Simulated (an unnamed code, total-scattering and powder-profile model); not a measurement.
# Local structure from G(r)

The sample is crystalline NaHI2. Simulated PDF in the usual small-box form: Gaussian pair peaks weighted by bi bj/⟨b⟩² (atomic numbers for X-rays), the baseline −4πρ₀r, resolution damping and a Fourier cut at Qmax. Settings: X-ray weights (bi = Z) (H as D), Uiso I 0.0038, Na 0.0049, H 0.0073 Å², Qmax 24 Å⁻¹, Qdamp 0.045 Å⁻¹, Qbroad 0.02 Å⁻¹, δ₂ 2.5 Å², r up to 10.0 Å.

r in Å, G in Å⁻²: 0.90 -0.3, 1.00 -0.3, 1.10 -0.4, 1.20 -0.4, 1.30 -0.5, 1.40 -0.5, 1.50 -0.5, 1.60 -0.6, 1.70 -0.6, 1.80 -0.6, 1.90 -0.5, 2.00 -0.6, 2.10 -0.8, 2.20 -0.8, 2.30 -0.8, 2.40 -0.9, 2.50 -0.9, 2.60 -0.9, 2.70 -1.0, 2.80 -1.0, 2.90 -1.1, 3.00 -1.1, 3.10 -1.0, 3.20 -0.4, 3.30 0.2, 3.40 0.2, 3.50 0.1, 3.60 -0.5, 3.70 -0.6, 3.80 1.2, 3.90 2.0, 4.00 0.1, 4.10 -1.0, 4.20 0.7, 4.30 3.3, 4.40 4.1, 4.50 2.9, 4.60 0.6, 4.70 -1.5, 4.80 -1.7, 4.90 -1.5, 5.00 -1.9, 5.10 -1.6, 5.20 -1.9, 5.30 -1.9, 5.40 -1.5, 5.50 -1.2, 5.60 2.9, 5.70 6.9, 5.80 3.3, 5.90 -1.3, 6.00 -2.0, 6.10 -1.7, 6.20 -0.5, 6.30 -0.2, 6.40 -0.2, 6.50 2.0, 6.60 2.2, 6.70 0.5, 6.80 -0.1, 6.90 -0.9, 7.00 -1.2, 7.10 -0.6, 7.20 -0.7, 7.30 -1.3, 7.40 -1.3, 7.50 0.5, 7.60 1.7, 7.70 -0.5, 7.80 -1.1, 7.90 1.3, 8.00 0.8, 8.10 -1.4, 8.20 -1.1, 8.30 -0.4, 8.40 -0.8, 8.50 -0.8, 8.60 -0.3, 8.70 0.3, 8.80 0.1, 8.90 -1.0, 9.00 -0.9, 9.10 -0.7, 9.20 -0.6, 9.30 1.3, 9.40 2.1, 9.50 1.4, 9.60 3.0, 9.70 3.4, 9.80 1.3, 9.90 0.5, 10.00 -0.2

Q: Which pairs make the first peaks, at what distances and how many?

| maximum (Å) | G (Å⁻²) | heaviest pairs near it |
| --- | --- | --- |
| 3.35 | 0.3 | I–Na 3.266 to 3.402 Å, 2 per I on average |
| 3.88 | 2.1 | I–I 3.826 to 3.925 Å, 2 per I on average |

Weights bi bj/⟨b⟩² an atom pair: I–I 3.23, I–Na 0.67, I–H 0.06, Na–Na 0.14, Na–H 0.01, H–H 0.00.

Further pairs under 3.3 Å, not among the heaviest above: I–H 1.923 Å, 1 per I.

Below the shortest distance G follows −4πρ₀r with ρ₀ = 0.0286 Å⁻³, a slope of -0.360 Å⁻³. The cut at Qmax adds ripples of period 2π/Qmax = 0.26 Å.

The structure:

Space group C2 (no. 5), a = 7.5925 Å, b = 8.5501 Å, c = 4.5055 Å, β = 107.30°.

| site | atom | x | y | z |
| --- | --- | --- | --- | --- |
| 4c | I | 0.7693 | 0.0720 | 0.0906 |
| 2b | Na | 1/2 | 0.2620 | 1/2 |
| 2a | H | 1/2 | 0.5949 | 0 |

The structure is made up (other elements in a known structure type) and was relaxed with DFT (PBE) in that symmetry; it need not be stable.

Measured cost: 89 s on 4 threads of Arm Neoverse N1, shared host (unnamed code, cell relaxation, PBE, NaHI2, 4 atoms, k-mesh 5×5×6, cutoff 420 eV).

[A formula made up here can match a known compound.]
